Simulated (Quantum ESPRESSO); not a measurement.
# 2H-VS2, 1 layer: k-mesh convergence, part 2 of 3

Which setting serves for 2H-VS2, 1 layer? The runs below step through one kind of setting.

Quantum ESPRESSO 7.5; plane-wave DFT, PBE, SPMS norm-conserving pseudopotentials.

So far. Step 2 (Self-consistent run: 23×23×1 points): The run needed 22 iterations to bring the estimated error under 1e-07 Ry; the largest force on any atom, held or free, is 1.81 eV/Å, so this geometry is far from relaxed and its levels are not those of the real material. The cell keeps a moment of 1.0 μB.

**3. Self-consistent run: 17×17×1 points**

Input file c1.in:

```
&control
  prefix = 'c1'
  outdir = './out'
  pseudo_dir = './pseudo'
  calculation = 'scf'
  tprnfor = .true.
/
&system
  ibrav = 0
  nat = 3
  ntyp = 2
  ecutwfc = 60
  ecutrho = 240
  occupations = 'smearing'
  smearing = 'fd'
  degauss = 0.004
  assume_isolated = 'esm'
  esm_bc = 'bc1'
  nspin = 2
  starting_magnetization(2) = 0.17
/
&electrons
  conv_thr = 1e-07
  mixing_beta = 0.4
  electron_maxstep = 120
  mixing_mode = 'local-TF'
/
ATOMIC_SPECIES
  S   32.0600  16_S_6_1.8_1.9_pbe_n_v1.0.upf
  V   50.9415  23_V_13_1.6_1.9_pbe_n_v1.0.upf
CELL_PARAMETERS angstrom
  3.17000000000000 0.00000000000000 0.00000000000000
  -1.58500000000000 2.74530052999667 0.00000000000000
  0.00000000000000 0.00000000000000 20.24849236826357
ATOMIC_POSITIONS crystal
  S   0.333333333333 0.666666666667 -0.080215660237
  V   0.000000000000 0.000000000000 0.000000000000
  S   0.333333333333 0.666666666667 0.080215660237
K_POINTS automatic
  17 17 1 0 0 0
```

Started as:

```
OMP_NUM_THREADS=1 mpirun -n 4 pw.x -nk 4 -in c1.in > c1.out
```

The log of the run:

```text
[banner, memory and clock lines left out]
Program PWSCF v.7.5 starts
[...]
Message from routine setup:
[...]
number of electrons       =        25.00
     number of Kohn-Sham states=           17
     kinetic-energy cutoff     =      60.0000  Ry
     charge density cutoff     =     240.0000  Ry
[...]
number of k points=    33  Fermi-Dirac smearing, width (Ry)=  0.0040
[...]
Dense  grid:    74655 G-vectors     FFT dimensions: (  30,  30, 192)
[...]
negative rho (up, down):  6.518E-06 4.869E-06
     Starting wfcs are   18 randomized atomic wfcs
[...]
estimated scf accuracy    <       0.11101076 Ry
     total magnetization       =     1.00 Bohr mag/cell
     absolute magnetization    =     1.62 Bohr mag/cell
[...]
estimated scf accuracy    <       0.05342495 Ry
     total magnetization       =     1.00 Bohr mag/cell
     absolute magnetization    =     1.60 Bohr mag/cell
[...]
estimated scf accuracy    <       0.03642557 Ry
     total magnetization       =     1.00 Bohr mag/cell
     absolute magnetization    =     1.55 Bohr mag/cell
[...]
estimated scf accuracy    <       0.00687208 Ry
     total magnetization       =     0.99 Bohr mag/cell
     absolute magnetization    =     1.40 Bohr mag/cell
[...]
estimated scf accuracy    <       0.00479925 Ry
     total magnetization       =     0.99 Bohr mag/cell
     absolute magnetization    =     1.41 Bohr mag/cell
[...]
estimated scf accuracy    <       0.00280089 Ry
     total magnetization       =     0.99 Bohr mag/cell
     absolute magnetization    =     1.41 Bohr mag/cell
[...]
estimated scf accuracy    <       0.00745140 Ry
     total magnetization       =     0.99 Bohr mag/cell
     absolute magnetization    =     1.43 Bohr mag/cell
[...]
estimated scf accuracy    <       0.00478608 Ry
     total magnetization       =     0.99 Bohr mag/cell
     absolute magnetization    =     1.41 Bohr mag/cell
[...]
estimated scf accuracy    <       0.00379314 Ry
     total magnetization       =     0.99 Bohr mag/cell
     absolute magnetization    =     1.41 Bohr mag/cell
[...]
estimated scf accuracy    <       0.00047100 Ry
     total magnetization       =     0.99 Bohr mag/cell
     absolute magnetization    =     1.41 Bohr mag/cell
[...]
negative rho (up, down):  5.765E-04 6.118E-04
[...]
estimated scf accuracy    <       0.00041978 Ry
     total magnetization       =     0.99 Bohr mag/cell
     absolute magnetization    =     1.41 Bohr mag/cell
[...]
negative rho (up, down):  8.121E-04 8.588E-04
[...]
estimated scf accuracy    <       0.00031379 Ry
     total magnetization       =     0.99 Bohr mag/cell
     absolute magnetization    =     1.41 Bohr mag/cell
[...]
negative rho (up, down):  3.392E-05 3.304E-05
[...]
estimated scf accuracy    <       0.00007649 Ry
     total magnetization       =     0.99 Bohr mag/cell
     absolute magnetization    =     1.40 Bohr mag/cell
[...]
negative rho (up, down):  4.768E-05 4.963E-05
[...]
estimated scf accuracy    <       0.00004177 Ry
     total magnetization       =     0.99 Bohr mag/cell
     absolute magnetization    =     1.40 Bohr mag/cell
[...]
negative rho (up, down):  1.133E-04 1.191E-04
[...]
estimated scf accuracy    <       0.00002287 Ry
     total magnetization       =     0.99 Bohr mag/cell
     absolute magnetization    =     1.39 Bohr mag/cell
[...]
negative rho (up, down):  1.577E-04 1.627E-04
[...]
estimated scf accuracy    <       0.00001136 Ry
     total magnetization       =     0.99 Bohr mag/cell
     absolute magnetization    =     1.39 Bohr mag/cell
[...]
negative rho (up, down):  6.737E-05 7.100E-05
[...]
estimated scf accuracy    <       0.00001732 Ry
     total magnetization       =     0.99 Bohr mag/cell
     absolute magnetization    =     1.39 Bohr mag/cell
[...]
negative rho (up, down):  7.560E-05 7.858E-05
[...]
estimated scf accuracy    <       0.00008695 Ry
     total magnetization       =     0.99 Bohr mag/cell
     absolute magnetization    =     1.39 Bohr mag/cell
[...]
negative rho (up, down):  4.875E-05 5.108E-05
[...]
estimated scf accuracy    <       0.00001141 Ry
     total magnetization       =     0.99 Bohr mag/cell
     absolute magnetization    =     1.39 Bohr mag/cell
[...]
negative rho (up, down):  5.318E-06 6.849E-06
[...]
estimated scf accuracy    <       0.00000540 Ry
     total magnetization       =     0.99 Bohr mag/cell
     absolute magnetization    =     1.39 Bohr mag/cell
[...]
negative rho (up, down):  2.149E-06 2.524E-06
[...]
estimated scf accuracy    <       0.00000329 Ry
     total magnetization       =     0.99 Bohr mag/cell
     absolute magnetization    =     1.39 Bohr mag/cell
[...]
estimated scf accuracy    <       0.00000035 Ry
     total magnetization       =     0.99 Bohr mag/cell
     absolute magnetization    =     1.39 Bohr mag/cell
[...]
negative rho (up, down):  7.878E-10 7.819E-08
[...]
estimated scf accuracy    <       0.00000602 Ry
     total magnetization       =     0.99 Bohr mag/cell
     absolute magnetization    =     1.39 Bohr mag/cell
[...]
the Fermi energy is    -5.8880 ev
!    total energy              =    -190.56742932 Ry
     estimated scf accuracy    <       0.00000001 Ry
     smearing contrib. (-TS)   =      -0.00013617 Ry
     internal energy E=F+TS    =    -190.56729314 Ry
[...]
one-electron contribution =     608.87341154 Ry
     hartree contribution      =    -308.58342581 Ry
     xc contribution           =     -34.85640805 Ry
     ewald contribution        =    -456.00087083 Ry
     total magnetization       =     0.99 Bohr mag/cell
     absolute magnetization    =     1.39 Bohr mag/cell
     convergence has been achieved in  24 iterations
[...]
Total force =     0.099394     Total SCF correction =     0.000275
[...]
```

Wall time 2.2 min (4 MPI ranks of Arm Neoverse V1, shared host); peak memory 0.66 GiB; 8.9 min of CPU time.

This step gave:

* energy at zero smearing: -2592.8010 eV
* site moments: -0.077, 0.9482, -0.077 μB

The program's own clock; routines nest. Time by routine:

| routine | wall time (s) | calls |
| --- | --- | --- |
| PWSCF | 133.5 | 1 |
| electrons | 131 | 1 |
| c_bands | 105.3 | 25 |
| cegterg | 93.47 | 425 |
| h_psi | 80.13 | 2332 |
| fftw | 73.12 | 52873 |
| vloc_psi | 68.79 | 2332 |
| sum_band | 12.9 | 25 |
| mix_rho | 9.21 | 25 |
| calbec | 5.7 | 2400 |
| add_vuspsi | 5.63 | 2332 |
| ffts | 5.5 | 2399 |
| h_psi:calbec | 5.46 | 2332 |
| v_of_rho | 3.32 | 25 |

Counted from each run's own zero (the Fermi level), the vacuum level differs from the first run's by +0 meV.

**4. Ground state: 12×12×1 points**

c2.in, as its differences from the input of step 3:

```diff
@@ -1,3 +1,3 @@
 &control
-  prefix = 'c1'
+  prefix = 'c2'
   outdir = './out'
@@ -39,2 +39,2 @@
 K_POINTS automatic
-  17 17 1 0 0 0
+  12 12 1 0 0 0
```

Started as:

```
OMP_NUM_THREADS=1 mpirun -n 4 pw.x -nk 4 -in c2.in > c2.out
```

The log of the run:

```text
[banner, memory and clock lines left out]
Program PWSCF v.7.5 starts
[...]
Message from routine setup:
[...]
number of electrons       =        25.00
     number of Kohn-Sham states=           17
     kinetic-energy cutoff     =      60.0000  Ry
     charge density cutoff     =     240.0000  Ry
[...]
number of k points=    19  Fermi-Dirac smearing, width (Ry)=  0.0040
[...]
Dense  grid:    74655 G-vectors     FFT dimensions: (  30,  30, 192)
[...]
negative rho (up, down):  6.518E-06 4.869E-06
     Starting wfcs are   18 randomized atomic wfcs
[...]
estimated scf accuracy    <       0.11107086 Ry
     total magnetization       =     1.00 Bohr mag/cell
     absolute magnetization    =     1.62 Bohr mag/cell
[...]
estimated scf accuracy    <       0.05333474 Ry
     total magnetization       =     1.00 Bohr mag/cell
     absolute magnetization    =     1.60 Bohr mag/cell
[...]
estimated scf accuracy    <       0.03634251 Ry
     total magnetization       =     1.00 Bohr mag/cell
     absolute magnetization    =     1.55 Bohr mag/cell
[...]
estimated scf accuracy    <       0.00683023 Ry
     total magnetization       =     0.99 Bohr mag/cell
     absolute magnetization    =     1.40 Bohr mag/cell
[...]
estimated scf accuracy    <       0.00440728 Ry
     total magnetization       =     0.99 Bohr mag/cell
     absolute magnetization    =     1.41 Bohr mag/cell
[...]
estimated scf accuracy    <       0.00242324 Ry
     total magnetization       =     0.99 Bohr mag/cell
     absolute magnetization    =     1.41 Bohr mag/cell
[...]
estimated scf accuracy    <       0.00691259 Ry
     total magnetization       =     0.99 Bohr mag/cell
     absolute magnetization    =     1.43 Bohr mag/cell
[...]
estimated scf accuracy    <       0.00425203 Ry
     total magnetization       =     0.99 Bohr mag/cell
     absolute magnetization    =     1.41 Bohr mag/cell
[...]
estimated scf accuracy    <       0.00328252 Ry
     total magnetization       =     0.99 Bohr mag/cell
     absolute magnetization    =     1.41 Bohr mag/cell
[...]
estimated scf accuracy    <       0.00058255 Ry
     total magnetization       =     0.99 Bohr mag/cell
     absolute magnetization    =     1.41 Bohr mag/cell
[...]
negative rho (up, down):  4.040E-04 4.241E-04
[...]
estimated scf accuracy    <       0.00037484 Ry
     total magnetization       =     0.99 Bohr mag/cell
     absolute magnetization    =     1.41 Bohr mag/cell
[...]
negative rho (up, down):  5.335E-04 5.695E-04
[...]
estimated scf accuracy    <       0.00167838 Ry
     total magnetization       =     0.99 Bohr mag/cell
     absolute magnetization    =     1.41 Bohr mag/cell
[...]
negative rho (up, down):  2.253E-04 2.429E-04
[...]
estimated scf accuracy    <       0.00071814 Ry
     total magnetization       =     0.99 Bohr mag/cell
     absolute magnetization    =     1.40 Bohr mag/cell
[...]
negative rho (up, down):  2.863E-04 2.922E-04
[...]
estimated scf accuracy    <       0.00129222 Ry
     total magnetization       =     0.99 Bohr mag/cell
     absolute magnetization    =     1.40 Bohr mag/cell
[...]
negative rho (up, down):  2.747E-04 2.837E-04
[...]
estimated scf accuracy    <       0.00045562 Ry
     total magnetization       =     0.99 Bohr mag/cell
     absolute magnetization    =     1.40 Bohr mag/cell
[...]
negative rho (up, down):  1.258E-04 1.304E-04
[...]
estimated scf accuracy    <       0.00000627 Ry
     total magnetization       =     0.99 Bohr mag/cell
     absolute magnetization    =     1.40 Bohr mag/cell
[...]
negative rho (up, down):  9.940E-05 1.033E-04
[...]
estimated scf accuracy    <       0.00004581 Ry
     total magnetization       =     0.99 Bohr mag/cell
     absolute magnetization    =     1.39 Bohr mag/cell
[...]
negative rho (up, down):  5.228E-05 5.492E-05
[...]
estimated scf accuracy    <       0.00000862 Ry
     total magnetization       =     0.99 Bohr mag/cell
     absolute magnetization    =     1.39 Bohr mag/cell
[...]
estimated scf accuracy    <       0.00000085 Ry
     total magnetization       =     0.99 Bohr mag/cell
     absolute magnetization    =     1.39 Bohr mag/cell
[...]
negative rho (up, down):  5.536E-06 5.597E-06
[...]
estimated scf accuracy    <       0.00000033 Ry
     total magnetization       =     0.99 Bohr mag/cell
     absolute magnetization    =     1.39 Bohr mag/cell
[...]
negative rho (up, down):  4.522E-06 4.581E-06
[...]
estimated scf accuracy    <       0.00000017 Ry
     total magnetization       =     0.99 Bohr mag/cell
     absolute magnetization    =     1.39 Bohr mag/cell
[...]
negative rho (up, down):  4.339E-07 5.221E-07
[...]
estimated scf accuracy    <       0.00000025 Ry
     total magnetization       =     0.99 Bohr mag/cell
     absolute magnetization    =     1.39 Bohr mag/cell
[...]
the Fermi energy is    -5.8931 ev
!    total energy              =    -190.56741412 Ry
     estimated scf accuracy    <          8.2E-09 Ry
     smearing contrib. (-TS)   =      -0.00014498 Ry
     internal energy E=F+TS    =    -190.56726914 Ry
[...]
one-electron contribution =     608.87020109 Ry
     hartree contribution      =    -308.58014356 Ry
     xc contribution           =     -34.85645584 Ry
     ewald contribution        =    -456.00087083 Ry
     total magnetization       =     0.99 Bohr mag/cell
     absolute magnetization    =     1.39 Bohr mag/cell
     convergence has been achieved in  23 iterations
[...]
Total force =     0.099615     Total SCF correction =     0.000131
[...]
```

Wall time 83 s (4 MPI ranks); peak memory 0.55 GiB; 5.5 min of CPU time.

Numbers from this step:

| Quantity | Value |
| --- | --- |
| free energy | -2592.8018 eV |
| energy at zero smearing | -2592.8008 eV |
| Fermi energy | -5.893 eV |
| site moments | -0.0773, 0.948, -0.0773 μB |
| vacuum line at the lower end of the cell, over the Fermi level | 5.893 eV |
| vacuum line at the upper end of the cell, over the Fermi level | 5.893 eV |

The program's own clock; routines nest. Time by routine:

| routine | wall time (s) | calls |
| --- | --- | --- |
| PWSCF | 82.63 | 1 |
| electrons | 80.84 | 1 |
| c_bands | 61.36 | 24 |
| cegterg | 54.56 | 240 |
| h_psi | 46.76 | 1387 |
| fftw | 42.47 | 30528 |
| vloc_psi | 40.16 | 1387 |
| mix_rho | 8.67 | 24 |
| sum_band | 7.32 | 24 |
| ffts | 5.15 | 2282 |
| calbec | 3.32 | 1427 |
| add_vuspsi | 3.28 | 1387 |
| h_psi:calbec | 3.18 | 1387 |
| v_of_rho | 3.16 | 24 |

Counted from each run's own zero (the Fermi level), the vacuum level differs from the first run's by +5 meV.

**5. Ground state: 9×9×1 points**

c3.in, as its differences from the input of step 4:

```diff
@@ -1,3 +1,3 @@
 &control
-  prefix = 'c2'
+  prefix = 'c3'
   outdir = './out'
@@ -39,2 +39,2 @@
 K_POINTS automatic
-  12 12 1 0 0 0
+  9 9 1 0 0 0
```

Started as:

```
OMP_NUM_THREADS=1 mpirun -n 4 pw.x -nk 4 -in c3.in > c3.out
```

The log of the run:

```text
[banner, memory and clock lines left out]
Program PWSCF v.7.5 starts
[...]
Message from routine setup:
[...]
number of electrons       =        25.00
     number of Kohn-Sham states=           17
     kinetic-energy cutoff     =      60.0000  Ry
     charge density cutoff     =     240.0000  Ry
[...]
number of k points=    12  Fermi-Dirac smearing, width (Ry)=  0.0040
[...]
Dense  grid:    74655 G-vectors     FFT dimensions: (  30,  30, 192)
[...]
negative rho (up, down):  6.518E-06 4.869E-06
     Starting wfcs are   18 randomized atomic wfcs
[...]
estimated scf accuracy    <       0.11103491 Ry
     total magnetization       =     1.00 Bohr mag/cell
     absolute magnetization    =     1.62 Bohr mag/cell
[...]
estimated scf accuracy    <       0.05345701 Ry
     total magnetization       =     1.00 Bohr mag/cell
     absolute magnetization    =     1.60 Bohr mag/cell
[...]
estimated scf accuracy    <       0.03658913 Ry
     total magnetization       =     1.00 Bohr mag/cell
     absolute magnetization    =     1.55 Bohr mag/cell
[...]
estimated scf accuracy    <       0.00666454 Ry
     total magnetization       =     0.99 Bohr mag/cell
     absolute magnetization    =     1.40 Bohr mag/cell
[...]
estimated scf accuracy    <       0.00439959 Ry
     total magnetization       =     0.99 Bohr mag/cell
     absolute magnetization    =     1.42 Bohr mag/cell
[...]
estimated scf accuracy    <       0.00248824 Ry
     total magnetization       =     0.99 Bohr mag/cell
     absolute magnetization    =     1.42 Bohr mag/cell
[...]
estimated scf accuracy    <       0.00594981 Ry
     total magnetization       =     0.99 Bohr mag/cell
     absolute magnetization    =     1.43 Bohr mag/cell
[...]
estimated scf accuracy    <       0.00378101 Ry
     total magnetization       =     0.99 Bohr mag/cell
     absolute magnetization    =     1.41 Bohr mag/cell
[...]
estimated scf accuracy    <       0.00289911 Ry
     total magnetization       =     0.99 Bohr mag/cell
     absolute magnetization    =     1.41 Bohr mag/cell
[...]
estimated scf accuracy    <       0.00095742 Ry
     total magnetization       =     0.99 Bohr mag/cell
     absolute magnetization    =     1.41 Bohr mag/cell
[...]
negative rho (up, down):  4.939E-04 5.182E-04
[...]
estimated scf accuracy    <       0.00028838 Ry
     total magnetization       =     0.99 Bohr mag/cell
     absolute magnetization    =     1.42 Bohr mag/cell
[...]
negative rho (up, down):  4.203E-04 4.488E-04
[...]
estimated scf accuracy    <       0.00545497 Ry
     total magnetization       =     0.99 Bohr mag/cell
     absolute magnetization    =     1.40 Bohr mag/cell
[...]
negative rho (up, down):  6.858E-04 7.310E-04
[...]
estimated scf accuracy    <       0.00458050 Ry
     total magnetization       =     0.99 Bohr mag/cell
     absolute magnetization    =     1.40 Bohr mag/cell
[...]
negative rho (up, down):  2.171E-04 2.177E-04
[...]
estimated scf accuracy    <       0.00438444 Ry
     total magnetization       =     0.99 Bohr mag/cell
     absolute magnetization    =     1.40 Bohr mag/cell
[...]
negative rho (up, down):  2.793E-04 2.882E-04
[...]
estimated scf accuracy    <       0.00026518 Ry
     total magnetization       =     0.99 Bohr mag/cell
     absolute magnetization    =     1.41 Bohr mag/cell
[...]
negative rho (up, down):  2.088E-04 2.208E-04
[...]
estimated scf accuracy    <       0.00007592 Ry
     total magnetization       =     0.99 Bohr mag/cell
     absolute magnetization    =     1.41 Bohr mag/cell
[...]
negative rho (up, down):  6.191E-05 6.406E-05
[...]
estimated scf accuracy    <       0.00013072 Ry
     total magnetization       =     0.99 Bohr mag/cell
     absolute magnetization    =     1.40 Bohr mag/cell
[...]
negative rho (up, down):  2.096E-05 2.187E-05
[...]
estimated scf accuracy    <       0.00001812 Ry
     total magnetization       =     0.99 Bohr mag/cell
     absolute magnetization    =     1.40 Bohr mag/cell
[...]
negative rho (up, down):  1.071E-05 1.145E-05
[...]
estimated scf accuracy    <       0.00004998 Ry
     total magnetization       =     0.99 Bohr mag/cell
     absolute magnetization    =     1.40 Bohr mag/cell
[...]
negative rho (up, down):  2.951E-06 3.064E-06
[...]
estimated scf accuracy    <       0.00001789 Ry
     total magnetization       =     0.99 Bohr mag/cell
     absolute magnetization    =     1.40 Bohr mag/cell
[...]
negative rho (up, down):  8.967E-06 9.085E-06
[...]
estimated scf accuracy    <       0.00000152 Ry
     total magnetization       =     0.99 Bohr mag/cell
     absolute magnetization    =     1.40 Bohr mag/cell
[...]
negative rho (up, down):  1.884E-06 1.994E-06
[...]
estimated scf accuracy    <       0.00000062 Ry
     total magnetization       =     0.99 Bohr mag/cell
     absolute magnetization    =     1.40 Bohr mag/cell
[...]
estimated scf accuracy    <       0.00000013 Ry
     total magnetization       =     0.99 Bohr mag/cell
     absolute magnetization    =     1.40 Bohr mag/cell
[...]
the Fermi energy is    -5.8953 ev
!    total energy              =    -190.56734815 Ry
     estimated scf accuracy    <          5.7E-09 Ry
     smearing contrib. (-TS)   =      -0.00016059 Ry
     internal energy E=F+TS    =    -190.56718757 Ry
[...]
one-electron contribution =     608.87037919 Ry
     hartree contribution      =    -308.58001392 Ry
     xc contribution           =     -34.85668201 Ry
     ewald contribution        =    -456.00087083 Ry
     total magnetization       =     0.99 Bohr mag/cell
     absolute magnetization    =     1.40 Bohr mag/cell
     convergence has been achieved in  24 iterations
[...]
Total force =     0.099825     Total SCF correction =     0.000019
[...]
```

Run time: 57 s. Hardware: 4 MPI ranks; peak memory 0.56 GiB; 3.8 min of CPU time.

Read from the output:

```
free energy                                                    : -2592.8009 eV
energy at zero smearing                                        : -2592.7998 eV
Fermi energy                                                   : -5.895 eV
absolute magnetization                                         : 1.4 μB
site moments                                                   : -0.0782, 0.9484, -0.0782 μB
vacuum line at the lower end of the cell, over the Fermi level : 5.895 eV
vacuum line at the upper end of the cell, over the Fermi level : 5.895 eV
```

The program's own clock; routines nest. Time by routine:

```csv
routine,wall time (s),calls
PWSCF,56.32,1
electrons,54.93,1
c_bands,37.32,25
cegterg,33.3,150
h_psi,28.64,780
fftw,26.2,18720
vloc_psi,24.64,780
mix_rho,9.26,25
ffts,5.52,2431
sum_band,4.74,25
v_of_rho,3.31,25
calbec,2.01,804
add_vuspsi,1.98,780
h_psi:calbec,1.93,780
```

Counted from each run's own zero (the Fermi level), the vacuum level differs from the first run's by +8 meV.

(Continued in part 3 of 3.)

[Logs are printed without paths, hosts, clocks, repeated set-up lines and the standing remarks that a program may print on its own settings, such as how far it seeks lower states.]

[Hosts, paths, dates, database ids (printed as entryN), source tags and the programs' standing remarks are cut or masked in the printed files.]

[Maps of the electrostatic potential energy from the unnamed code leave out the sawtooth potential of an applied field or a dipole correction, so their vacuum need not be flat; planar profiles and work functions include it.]
